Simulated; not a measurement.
# A thicker film of BaCeO3 (001), CeO2 faces from two thinner ones

In a field along its normal an insulating film takes a dipole p. Written as a length, p/(ε₀AE), it should grow by 1 − 1/ε for each ångström added.

How it was computed: unnamed code, plane waves with PAW datasets (the program's set soft_2), PBE; perovskite films relaxed at a bulk in-plane lattice constant near the measured one, then held in weak fields of both signs with a dipole correction (A is the cell's area, E the outer field).

```tsv
run	distance between the outer atoms (Å)	p/(ε₀AE) (Å)
2 units	8.801	9.374
3 units	13.293	13.016
5 units	22.271	?
```

Q: Estimate the withheld value from the rows shown.

Two rows fix a line: slope = (13.016 − 9.374) / (13.293 − 8.801) = 0.8108, intercept 2.2381. That slope means ε = 1/(1 − 0.8108) = 5.29. At 22.271 it gives 0.8108 × 22.271 + 2.2381 = 20.295 Å, beyond the rows fitted. Rounding of the rows alone allows about ±0.005 Å there; two rows can't show whether the line holds.

The run itself gives 20.297 Å: a miss of +0.002 Å, or 0.0 % of the value. The length is met to within 1 %, though ε is more sensitive than the length: the two thickest films give ε = 5.29.

**Limits.** This is the electronic response alone. A unit is one step of the cut along the normal (a plane, a pair of planes or a cell), and the layers relax along it, away from their bulk spacing where the functional's lattice constant differs from the one held.

Wall times in the study that this comes from, which may hold more runs than are used here, all on 4 threads of Arm Neoverse V1, shared host:

| run | level | formula | atoms | k-mesh | cutoff | runs | wall time |
| --- | --- | --- | --- | --- | --- | --- | --- |
| relaxation of atoms | PBE | Ba2Ce3O8 | 13 | 6×6×1 | 420 eV | 3 | 76 s to 1.8 min each |
| SCF | PBE | Ba2Ce3O8 | 13 | 6×6×1 | 420 eV | 2 | 24 s each |
| relaxation of atoms | PBE | Ba3Ce4O11 | 18 | 6×6×1 | 420 eV | 1 | 3.8 min |
| SCF | PBE | Ba3Ce4O11 | 18 | 6×6×1 | 420 eV | 2 | 48 s each |
| relaxation of atoms and DOS | PBE | Ba5Ce6O17 | 28 | 6×6×1 | 420 eV | 1 | 7.7 min |
| SCF | PBE | Ba5Ce6O17 | 28 | 6×6×1 | 420 eV | 2 | 2 min each |
| relaxation of atoms | PBE | Ba5Ce6O17 | 28 | 6×6×1 | 420 eV | 2 | 7.8 to 7.9 min each |
| SCF and bands | PBE | BaCeO3 | 5 | 6×6×6 | 420 eV | 1 | 2.3 s |
| align-bands (post-processing) | PBE | Ba5Ce6O17 | 28 | – | – | 2 | 0.07 to 0.08 s each |
| SCF | HSE06 | BaCeO3 | 5 | 4×4×4 | 420 eV | 1 | 12 s |

[Logs are printed without paths, hosts, clocks, repeated set-up lines and the standing remarks that a program may print on its own settings, such as how far it seeks lower states.]
